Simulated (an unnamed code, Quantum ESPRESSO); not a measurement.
# Thickness dependence of 1T-CaI2, part 3 of 7

Aim: screening, gap and ionisation potential of 1T-CaI2 against the number of layers.

Quantum ESPRESSO 7.5; plane-wave DFT, vdW-DF-cx, GBRV ultrasoft pseudopotentials made under PBE; geometry by the unnamed code with PAW datasets.

So far. Step 3 (SCF with pw.x, 1 layer: no field): The run needed 10 iterations to bring the estimated error under 1e-09 Ry; the largest force on any atom, held or free, is 0.11 eV/Å.

## 5. Self-consistent run, 1 layer: field 0.1 V/Å

eamp is the field in Hartree atomic units (1 a.u. = 51.42 V/Å). With dipfield on, it is the field in the vacuum beside an isolated sheet. The run starts from the density of the one before.

n1.f1.in

```
&control
  prefix = 'n1.f1'
  outdir = './out'
  pseudo_dir = './pseudo'
  calculation = 'scf'
  tprnfor = .true.
  tefield = .true.
  dipfield = .true.
/
&system
  ibrav = 0
  nat = 3
  ntyp = 2
  ecutwfc = 40
  ecutrho = 200
  input_dft = 'vdw-df-cx'
  occupations = 'smearing'
  smearing = 'fd'
  degauss = 0.004
  edir = 3
  emaxpos = 0.97
  eopreg = 0.04
  eamp = 0.00194469
  nbnd = 16
/
&electrons
  conv_thr = 1e-09
  mixing_beta = 0.4
  electron_maxstep = 120
  mixing_mode = 'plain'
  startingpot = 'file'
/
ATOMIC_SPECIES
  I   126.9045  i_pbe_v1.uspp.F.UPF
  Ca  40.0780  ca_pbe_v1.uspp.F.UPF
CELL_PARAMETERS angstrom
  4.54340452112159 0.00000000000000 0.00000000000000
  -2.27170226056080 3.93470373496037 0.00000000000000
  0.00000000000000 0.00000000000000 20.22359468090000
ATOMIC_POSITIONS crystal
  I   0.666666666667 0.333333333333 0.412700806829
  Ca  0.000000000000 0.000000000000 0.499999829996
  I   0.333333333333 0.666666666667 0.587299363175
K_POINTS automatic
  6 6 1 0 0 0
```

Started as:

```sh
$ cp -r out/n1.f0.save out/n1.f1.save
$ OMP_NUM_THREADS=1 mpirun -n 4 pw.x -nk 2 -in n1.f1.in > n1.f1.out
```

The log of the run:

```text
[banner, memory and clock lines left out]
Program PWSCF v.7.5 starts
[...]
number of electrons       =        24.00
     number of Kohn-Sham states=           16
     kinetic-energy cutoff     =      40.0000  Ry
     charge density cutoff     =     200.0000  Ry
[...]
number of k points=    20  Fermi-Dirac smearing, width (Ry)=  0.0040
[...]
Dense  grid:   116699 G-vectors     FFT dimensions: (  40,  40, 180)
[...]
The initial density is read from file :
[...]
negative rho (up, down):  8.886E-05 0.000E+00
[...]
Starting wfcs are   18 randomized atomic wfcs
[...]
negative rho (up, down):  8.856E-05 0.000E+00
[...]
estimated scf accuracy    <       0.00252004 Ry
[...]
negative rho (up, down):  8.854E-05 0.000E+00
[...]
estimated scf accuracy    <       0.00121706 Ry
[...]
negative rho (up, down):  8.864E-05 0.000E+00
[...]
estimated scf accuracy    <       0.00000931 Ry
[...]
negative rho (up, down):  8.865E-05 0.000E+00
[...]
estimated scf accuracy    <       0.00000509 Ry
[...]
negative rho (up, down):  8.873E-05 0.000E+00
[...]
estimated scf accuracy    <       0.00000110 Ry
[...]
negative rho (up, down):  8.878E-05 0.000E+00
[...]
estimated scf accuracy    <          9.8E-09 Ry
[...]
negative rho (up, down):  8.878E-05 0.000E+00
[...]
estimated scf accuracy    <       0.00000002 Ry
[...]
negative rho (up, down):  8.877E-05 0.000E+00
[...]
estimated scf accuracy    <          6.9E-09 Ry
[...]
negative rho (up, down):  8.875E-05 0.000E+00
[...]
Computed dipole along edir(3) :
        Dipole                0.0949 Ry au,          0.2413 Debye
        Dipole field          0.0005 Ry au,
        E field amplitude [Ha a.u.]:  1.9447E-03
        Potential amp.        0.1068 Ry
        Total length         36.6884 bohr
[...]
the Fermi energy is    -1.4591 ev
!    total energy              =    -205.91504592 Ry
     estimated scf accuracy    <          4.3E-11 Ry
     smearing contrib. (-TS)   =      -0.00000000 Ry
     internal energy E=F+TS    =    -205.91504592 Ry
[...]
one-electron contribution =    -441.39003393 Ry
     hartree contribution      =     221.97055616 Ry
     xc contribution           =    -108.07923155 Ry
     ewald contribution        =     121.58398621 Ry
     electric field correction =      -0.00032281 Ry
     convergence has been achieved in   9 iterations
     negative rho (up, down):  8.875E-05 0.000E+00
[...]
Total force =     0.006608     Total SCF correction =     0.000018
[...]
```

Read from the output:

| Property | Result |
| --- | --- |
| free energy | -2801.6169 eV |
| Fermi energy | -1.459 eV |
| dipole along the normal | 0.05024 e·Å |
| valence top, on the run's zero | -3.687 eV |
| conduction bottom, on the run's zero | 0.2834 eV |
| gap by band count | 3.970 eV |

## 6. Electrostatic potential, 1 layer

n1.f1.pot.in

```
&inputpp
  prefix = 'n1.f1'
  outdir = './out'
  filplot = 'n1.f1.pot.dat'
  plot_num = 11
/
```

Started as:

```sh
$ OMP_NUM_THREADS=1 mpirun -n 4 pp.x -in n1.f1.pot.in > n1.f1.pot.out
```

This step gave:

* slope of the potential above: 0.1000 eV/Å
* upper vacuum line continued to the top atoms, over the valence top: 6.755 eV
* slope of the potential below: 0.09996 eV/Å
* lower vacuum line continued to the bottom atoms, over the valence top: 6.911 eV

The slope in the vacuum is 0.100 eV/Å for an applied 0.10 V/Å, as it should be.

## 7. Band structure, 1 layer: no field

The density is frozen and the levels are solved along a path.

n1.f0.bands.in, as its differences from the input of step 5:

```diff
@@ -1,7 +1,6 @@
 &control
-  prefix = 'n1.f1'
+  prefix = 'n1.f0.bands'
   outdir = './out'
   pseudo_dir = './pseudo'
-  calculation = 'scf'
-  tprnfor = .true.
+  calculation = 'bands'
   tefield = .true.
@@ -22,3 +21,3 @@
   eopreg = 0.04
-  eamp = 0.00194469
+  eamp = 0.0
   nbnd = 16
@@ -26,7 +25,6 @@
 &electrons
-  conv_thr = 1e-09
+  conv_thr = 1e-07
   mixing_beta = 0.4
   electron_maxstep = 120
-  mixing_mode = 'plain'
-  startingpot = 'file'
+  mixing_mode = 'local-TF'
 /
@@ -43,3 +41,7 @@
   I   0.333333333333 0.666666666667 0.587299363175
-K_POINTS automatic
-  6 6 1 0 0 0
+K_POINTS crystal_b
+4
+  0.0000000000 0.0000000000 0.0000000000 12
+  0.5000000000 0.0000000000 0.0000000000 12
+  0.3333333333 0.3333333333 0.0000000000 12
+  0.0000000000 0.0000000000 0.0000000000 1
```

Started as:

```sh
$ cp -r out/n1.f0.save out/n1.f0.bands.save
$ cp out/n1.f0.xml out/n1.f0.bands.xml
$ OMP_NUM_THREADS=1 mpirun -n 4 pw.x -nk 4 -in n1.f0.bands.in > n1.f0.bands.out
```

The log of the run:

```text
[banner, memory and clock lines left out]
Program PWSCF v.7.5 starts

          URL

     Presently no symmetry can be used with electric field

     IMPORTANT: XC functional enforced from input :
     Exchange-correlation= VDW-DF-CX
                           (   1   4  27   0   1   0   0)
     Any further DFT definition will be discarded
     Please, verify this is what you really want

     Atomic positions and unit cell read from directory:
     ./out/n1.f0.bands.save/

     G-vector sticks info

     bravais-lattice index     =            0
     lattice parameter (alat)  =       8.5858  a.u.
     unit-cell volume          =    2439.7672 (a.u.)^3
     number of atoms/cell      =            3
     number of atomic types    =            2
     number of electrons       =        24.00
     number of Kohn-Sham states=           16
     kinetic-energy cutoff     =      40.0000  Ry
     charge density cutoff     =     200.0000  Ry
     Exchange-correlation= VDW-DF-CX
                           (   1   4  27   0   1   0   0)

     celldm(1)=   8.585790  celldm(2)=   0.000000  celldm(3)=   0.000000
     celldm(4)=   0.000000  celldm(5)=   0.000000  celldm(6)=   0.000000

     crystal axes: (cart. coord. in units of alat)
               a(1) = (   1.000000   0.000000   0.000000 )
               a(2) = (  -0.500000   0.866025   0.000000 )
               a(3) = (   0.000000   0.000000   4.451198 )

     reciprocal axes: (cart. coord. in units 2 pi/alat)
               b(1) = (  1.000000  0.577350 -0.000000 )
               b(2) = (  0.000000  1.154701  0.000000 )
               b(3) = (  0.000000 -0.000000  0.224659 )

     PseudoPot. # 1 for I  read from file:
     ./pseudo/i_pbe_v1.uspp.F.UPF
     Pseudo is Ultrasoft + core correction, Zval =  7.0
     Generated by new atomic code, or converted to UPF format
     Using radial grid of  893 points,  6 beta functions with:
                l(1) =   0
                l(2) =   0
                l(3) =   1
                l(4) =   1
                l(5) =   2
                l(6) =   2
     Q(r) pseudized with  8 coefficients,  rinner =    1.500   1.500   1.500
                                                       1.500   1.500

     PseudoPot. # 2 for Ca read from file:
     ./pseudo/ca_pbe_v1.uspp.F.UPF
     Pseudo is Ultrasoft + core correction, Zval = 10.0
     Generated by new atomic code, or converted to UPF format
     Using radial grid of  845 points,  6 beta functions with:
                l(1) =   0
                l(2) =   0
                l(3) =   1
                l(4) =   1
                l(5) =   2
                l(6) =   2
     Q(r) pseudized with  8 coefficients,  rinner =    1.500   1.500   1.500
                                                       1.500   1.500

     atomic species   valence    mass     pseudopotential
     I                 7.00   126.90450     I ( 1.00)
     Ca               10.00    40.07800     Ca( 1.00)

     No symmetry found

   Cartesian axes

     site n.     atom                  positions (alat units)
         1        I      tau(   1) = (   0.5000000   0.2886751   1.8370131  )
         2        Ca     tau(   2) = (   0.0000000   0.0000000   2.2255984  )
         3        I      tau(   3) = (  -0.0000000   0.5773503   2.6141860  )

     number of k points=    37  Fermi-Dirac smearing, width (Ry)=  0.0040
                       cart. coord. in units 2pi/alat
        k(    1) = (   0.0000000   0.0000000   0.0000000), wk =   0.0540541
        k(    2) = (   0.0416667   0.0240563   0.0000000), wk =   0.0540541
        k(    3) = (   0.0833333   0.0481125   0.0000000), wk =   0.0540541
        k(    4) = (   0.1250000   0.0721688   0.0000000), wk =   0.0540541
        k(    5) = (   0.1666667   0.0962250   0.0000000), wk =   0.0540541
        k(    6) = (   0.2083333   0.1202813   0.0000000), wk =   0.0540541
        k(    7) = (   0.2500000   0.1443376   0.0000000), wk =   0.0540541
        k(    8) = (   0.2916667   0.1683938   0.0000000), wk =   0.0540541
        k(    9) = (   0.3333333   0.1924501   0.0000000), wk =   0.0540541
        k(   10) = (   0.3750000   0.2165064   0.0000000), wk =   0.0540541
        k(   11) = (   0.4166667   0.2405626   0.0000000), wk =   0.0540541
        k(   12) = (   0.4583333   0.2646189   0.0000000), wk =   0.0540541
        k(   13) = (   0.5000000   0.2886751   0.0000000), wk =   0.0540541
        k(   14) = (   0.4861111   0.3127314   0.0000000), wk =   0.0540541
        k(   15) = (   0.4722222   0.3367877   0.0000000), wk =   0.0540541
        k(   16) = (   0.4583333   0.3608439   0.0000000), wk =   0.0540541
        k(   17) = (   0.4444444   0.3849002   0.0000000), wk =   0.0540541
        k(   18) = (   0.4305556   0.4089564   0.0000000), wk =   0.0540541
        k(   19) = (   0.4166667   0.4330127   0.0000000), wk =   0.0540541
        k(   20) = (   0.4027778   0.4570690   0.0000000), wk =   0.0540541
        k(   21) = (   0.3888889   0.4811252   0.0000000), wk =   0.0540541
        k(   22) = (   0.3750000   0.5051815   0.0000000), wk =   0.0540541
        k(   23) = (   0.3611111   0.5292377   0.0000000), wk =   0.0540541
        k(   24) = (   0.3472222   0.5532940   0.0000000), wk =   0.0540541
        k(   25) = (   0.3333333   0.5773503   0.0000000), wk =   0.0540541
        k(   26) = (   0.3055556   0.5292377   0.0000000), wk =   0.0540541
        k(   27) = (   0.2777778   0.4811252   0.0000000), wk =   0.0540541
        k(   28) = (   0.2500000   0.4330127   0.0000000), wk =   0.0540541
        k(   29) = (   0.2222222   0.3849002   0.0000000), wk =   0.0540541
        k(   30) = (   0.1944444   0.3367877   0.0000000), wk =   0.0540541
        k(   31) = (   0.1666667   0.2886751   0.0000000), wk =   0.0540541
        k(   32) = (   0.1388889   0.2405626   0.0000000), wk =   0.0540541
        k(   33) = (   0.1111111   0.1924501   0.0000000), wk =   0.0540541
        k(   34) = (   0.0833333   0.1443376   0.0000000), wk =   0.0540541
        k(   35) = (   0.0555556   0.0962250   0.0000000), wk =   0.0540541
        k(   36) = (   0.0277778   0.0481125   0.0000000), wk =   0.0540541
        k(   37) = (   0.0000000   0.0000000   0.0000000), wk =   0.0540541

     Dense  grid:   116699 G-vectors     FFT dimensions: (  40,  40, 180)

     Smooth grid:    83493 G-vectors     FFT dimensions: (  36,  36, 160)

     Check: negative core charge=   -0.000002

     The potential is recalculated from file :
     ./out/n1.f0.bands.save/charge-density

     negative rho (up, down):  8.886E-05 0.000E+00

     %%%%%%%%%%%%%%%%%%%%%%%%%%%%%%%%%%%%%%%%%%%%%%%%%%%%%%%%%%%%%%%%%%%%%%%%
[...]
k = 0.0417 0.0241 0.0000 ( 10451 PWs)   bands (ev):

   -43.3466 -24.3690 -24.3402 -24.3397 -14.7778 -14.4770  -5.5386  -4.3733
    -4.3301  -3.9772  -3.7468  -3.7143   0.8716   0.9734   1.0004   1.1989

          k = 0.0833 0.0481 0.0000 ( 10447 PWs)   bands (ev):

   -43.3465 -24.3685 -24.3419 -24.3400 -14.7634 -14.4739  -5.5164  -4.4773
    -4.3349  -3.9305  -3.8675  -3.7457   0.8870   1.0528   1.0539   1.2254

          k = 0.1250 0.0722 0.0000 ( 10443 PWs)   bands (ev):

   -43.3464 -24.3677 -24.3446 -24.3406 -14.7402 -14.4690  -5.4822  -4.6062
    -4.3424  -4.0415  -3.8945  -3.7948   0.8234   1.1342   1.2234   1.3002

          k = 0.1667 0.0962 0.0000 ( 10459 PWs)   bands (ev):

   -43.3462 -24.3667 -24.3481 -24.3413 -14.7095 -14.4626  -5.4418  -4.7447
    -4.3517  -4.2386  -3.8809  -3.8569   0.7425   1.2369   1.3024   1.4648

          k = 0.2083 0.1203 0.0000 ( 10461 PWs)   bands (ev):

   -43.3461 -24.3656 -24.3521 -24.3421 -14.6732 -14.4553  -5.4055  -4.8856
    -4.4260  -4.3618  -3.9273  -3.8918   0.6540   1.3518   1.3746   1.5481

          k = 0.2500 0.1443 0.0000 ( 10471 PWs)   bands (ev):

   -43.3459 -24.3644 -24.3563 -24.3429 -14.6333 -14.4477  -5.3925  -5.0220
    -4.5705  -4.3715  -4.0011  -3.9253   0.5645   1.4544   1.4698   1.6408

          k = 0.2917 0.1684 0.0000 ( 10443 PWs)   bands (ev):

   -43.3457 -24.3639 -24.3600 -24.3438 -14.5923 -14.4406  -5.4291  -5.1383
    -4.6465  -4.3793  -4.0741  -3.9773   0.4805   1.5370   1.5830   1.7725

          k = 0.3333 0.1925 0.0000 ( 10443 PWs)   bands (ev):

   -43.3455 -24.3659 -24.3608 -24.3446 -14.5527 -14.4348  -5.5200  -5.2219
    -4.6524  -4.3836  -4.1429  -4.0430   0.4071   1.6184   1.6851   1.9370

          k = 0.3750 0.2165 0.0000 ( 10409 PWs)   bands (ev):

   -43.3454 -24.3691 -24.3601 -24.3453 -14.5168 -14.4312  -5.6287  -5.2823
    -4.6089  -4.3829  -4.2047  -4.1179   0.3477   1.6906   1.7710   2.1146

          k = 0.4167 0.2406 0.0000 ( 10423 PWs)   bands (ev):

   -43.3453 -24.3717 -24.3594 -24.3458 -14.4864 -14.4309  -5.7215  -5.3261
    -4.5392  -4.3757  -4.2578  -4.1982   0.3042   1.7364   1.8366   2.2056

          k = 0.4583 0.2646 0.0000 ( 10421 PWs)   bands (ev):

   -43.3452 -24.3733 -24.3590 -24.3462 -14.4631 -14.4349  -5.7821  -5.3532
    -4.4590  -4.3611  -4.3010  -4.2809   0.2778   1.7483   1.8778   2.2420

          k = 0.5000 0.2887 0.0000 ( 10426 PWs)   bands (ev):

   -43.3452 -24.3739 -24.3588 -24.3463 -14.4502 -14.4411  -5.8029  -5.3623
    -4.3939  -4.3462  -4.3438  -4.3280   0.2689   1.7472   1.8919   2.2849

          k = 0.4861 0.3127 0.0000 ( 10414 PWs)   bands (ev):

   -43.3452 -24.3738 -24.3588 -24.3465 -14.4497 -14.4409  -5.7991  -5.3604
    -4.3940  -4.3773  -4.3332  -4.3241   0.2825   1.7463   1.8763   2.2905

          k = 0.4722 0.3368 0.0000 ( 10404 PWs)   bands (ev):

   -43.3452 -24.3735 -24.3588 -24.3470 -14.4482 -14.4403  -5.7878  -5.3548
    -4.4240  -4.3946  -4.3483  -4.3110   0.3221   1.7427   1.8397   2.2856

          k = 0.4583 0.3608 0.0000 ( 10420 PWs)   bands (ev):

   -43.3452 -24.3730 -24.3587 -24.3478 -14.4458 -14.4392  -5.7690  -5.3455
    -4.4859  -4.3971  -4.3708  -4.3027   0.3852   1.7338   1.7978   2.2646

          k = 0.4444 0.3849 0.0000 ( 10426 PWs)   bands (ev):

   -43.3452 -24.3723 -24.3586 -24.3489 -14.4427 -14.4378  -5.7430  -5.3329
    -4.5619  -4.4140  -4.3865  -4.2972   0.4677   1.7170   1.7585   2.2359

          k = 0.4306 0.4090 0.0000 ( 10398 PWs)   bands (ev):

   -43.3451 -24.3715 -24.3586 -24.3502 -14.4391 -14.4361  -5.7101  -5.3175
    -4.6489  -4.4505  -4.3883  -4.2937   0.5651   1.6903   1.7240   2.2054

          k = 0.4167 0.4330 0.0000 ( 10382 PWs)   bands (ev):

   -43.3451 -24.3705 -24.3585 -24.3518 -14.4351 -14.4341  -5.6708  -5.3000
    -4.7436  -4.4932  -4.3869  -4.2919   0.6729   1.6538   1.6931   2.1783

          k = 0.4028 0.4571 0.0000 ( 10398 PWs)   bands (ev):

   -43.3451 -24.3694 -24.3584 -24.3535 -14.4319 -14.4311  -5.6257  -5.2811
    -4.8419  -4.5377  -4.3837  -4.2920   0.7872   1.6090   1.6631   2.1591

          k = 0.3889 0.4811 0.0000 ( 10400 PWs)   bands (ev):

   -43.3451 -24.3682 -24.3583 -24.3553 -14.4297 -14.4273  -5.5756  -5.2622
    -4.9401  -4.5807  -4.3787  -4.2942   0.9043   1.5586   1.6305   2.1519

          k = 0.3750 0.5052 0.0000 ( 10412 PWs)   bands (ev):

   -43.3451 -24.3668 -24.3582 -24.3571 -14.4274 -14.4242  -5.5219  -5.2447
    -5.0342  -4.6192  -4.3716  -4.2991   1.0208   1.5060   1.5929   2.1592

          k = 0.3611 0.5292 0.0000 ( 10400 PWs)   bands (ev):

   -43.3450 -24.3654 -24.3590 -24.3581 -14.4253 -14.4219  -5.4671  -5.2304
    -5.1196  -4.6497  -4.3619  -4.3071   1.1319   1.4569   1.5490   2.1812

          k = 0.3472 0.5533 0.0000 ( 10360 PWs)   bands (ev):

   -43.3450 -24.3639 -24.3607 -24.3581 -14.4233 -14.4210  -5.4184  -5.2211
    -5.1878  -4.6694  -4.3494  -4.3185   1.2245   1.4244   1.4994   2.2166

          k = 0.3333 0.5774 0.0000 ( 10368 PWs)   bands (ev):

   -43.3450 -24.3624 -24.3624 -24.3581 -14.4217 -14.4216  -5.3957  -5.2175
    -5.2175  -4.6762  -4.3338  -4.3338   1.2614   1.4452   1.4452   2.2624

          k = 0.3056 0.5292 0.0000 ( 10377 PWs)   bands (ev):

   -43.3450 -24.3650 -24.3595 -24.3580 -14.4287 -14.4194  -5.4526  -5.2252
    -5.1356  -4.6504  -4.3762  -4.2924   1.2070   1.3285   1.5993   2.1729

          k = 0.2778 0.4811 0.0000 ( 10403 PWs)   bands (ev):

   -43.3451 -24.3665 -24.3590 -24.3557 -14.4449 -14.4192  -5.5095  -5.2377
    -5.0028  -4.5826  -4.4325  -4.2373   1.1409   1.2097   1.7176   2.1214

          k = 0.2500 0.4330 0.0000 ( 10399 PWs)   bands (ev):

   -43.3452 -24.3666 -24.3596 -24.3528 -14.4708 -14.4212  -5.5217  -5.2365
    -4.8730  -4.4941  -4.4890  -4.1703   1.0893   1.0983   1.7644   2.0965

          k = 0.2222 0.3849 0.0000 ( 10397 PWs)   bands (ev):

   -43.3453 -24.3653 -24.3605 -24.3500 -14.5057 -14.4256  -5.4907  -5.2099
    -4.7680  -4.5396  -4.3805  -4.0960   1.0029   1.0524   1.7825   2.0333

          k = 0.1944 0.3368 0.0000 ( 10413 PWs)   bands (ev):

   -43.3455 -24.3627 -24.3617 -24.3475 -14.5479 -14.4321  -5.4345  -5.1530
    -4.7103  -4.5303  -4.2640  -4.0214   0.9305   1.0298   1.8011   1.9066

          k = 0.1667 0.2887 0.0000 ( 10419 PWs)   bands (ev):

   -43.3457 -24.3631 -24.3591 -24.3454 -14.5945 -14.4402  -5.3881  -5.0654
    -4.6584  -4.4757  -4.1449  -3.9550   0.8854   1.0205   1.7411   1.8162

          k = 0.1389 0.2406 0.0000 ( 10453 PWs)   bands (ev):

   -43.3459 -24.3646 -24.3547 -24.3436 -14.6423 -14.4491  -5.3833  -4.9503
    -4.5401  -4.4203  -4.0286  -3.9051   0.8677   1.0190   1.5714   1.7154

          k = 0.1111 0.1925 0.0000 ( 10439 PWs)   bands (ev):

   -43.3461 -24.3660 -24.3502 -24.3421 -14.6875 -14.4581  -5.4163  -4.8134
    -4.3854  -4.3450  -3.9217  -3.8793   0.8732   1.0158   1.4216   1.6071

          k = 0.0833 0.1443 0.0000 ( 10445 PWs)   bands (ev):

   -43.3463 -24.3672 -24.3460 -24.3410 -14.7267 -14.4661  -5.4635  -4.6638
    -4.3545  -4.1268  -3.8835  -3.8300   0.8955   1.0002   1.3067   1.4242

          k = 0.0556 0.0962 0.0000 ( 10451 PWs)   bands (ev):

   -43.3465 -24.3683 -24.3426 -24.3402 -14.7571 -14.4725  -5.5069  -4.5142
    -4.3386  -3.9171  -3.9155  -3.7610   0.9296   0.9638   1.1605   1.2396

          k = 0.0278 0.0481 0.0000 ( 10445 PWs)   bands (ev):

   -43.3466 -24.3689 -24.3403 -24.3397 -14.7762 -14.4767  -5.5361  -4.3865
    -4.3308  -3.9702  -3.7608  -3.7180   0.8852   0.9657   1.0117   1.2017

          k = 0.0000 0.0000 0.0000 ( 10439 PWs)   bands (ev):

   -43.3466 -24.3691 -24.3396 -24.3396 -14.7828 -14.4781  -5.5464  -4.3285
    -4.3285  -4.0025  -3.7034  -3.7034   0.8284   0.9824   0.9824   1.1909

     XML data file, pseudopotentials, collected wavefunctions

Note: The following floating-point exceptions are signalling: IEEE_UNDERFLOW_FLAG
Note: The following floating-point exceptions are signalling: IEEE_UNDERFLOW_FLAG
Note: The following floating-point exceptions are signalling: IEEE_UNDERFLOW_FLAG
Note: The following floating-point exceptions are signalling: IEEE_UNDERFLOW_FLAG
[key lines of the parts left out:]
Dipole field         -0.0000 Ry au,
```

Numbers from this step:

- dipole along the normal: 0 e·Å
- valence top, on the run's zero: -3.703 eV
- conduction bottom, on the run's zero: 0.2689 eV
- gap by band count: 3.972 eV

Band numbers count within the set of bands kept for display. Electronic bands along the path, in eV, zero at the highest filled level of the SCF mesh; v1 is the highest filled band, c1 the lowest empty one:

```csv
point,v4,v3,v2,v1,c1,c2,c3,c4
Γ,-0.63,-0.30,0.00,0.00,4.53,4.69,4.69,4.89
halfway,-0.87,-0.67,-0.30,-0.22,4.27,5.16,5.17,5.34
M,-0.69,-0.64,-0.64,-0.62,3.97,5.45,5.60,5.99
halfway,-1.04,-0.79,-0.68,-0.59,4.38,5.36,5.40,5.88
K,-1.51,-0.97,-0.63,-0.63,4.96,5.15,5.15,5.97
halfway,-0.96,-0.77,-0.44,-0.25,4.59,4.72,5.44,5.52
Γ,-0.63,-0.30,0.00,0.00,4.53,4.69,4.69,4.89
```

Along this path the valence top lies at Γ and the conduction bottom at M.

(Continued in part 4 of 7.)

[Logs are printed without paths, hosts, clocks, repeated set-up lines and the standing remarks that a program may print on its own settings, such as how far it seeks lower states.]

[Hosts, paths, dates, database ids (printed as entryN), source tags and the programs' standing remarks are cut or masked in the printed files.]

[Maps of the electrostatic potential energy from the unnamed code leave out the sawtooth potential of an applied field or a dipole correction, so their vacuum need not be flat; planar profiles and work functions include it.]
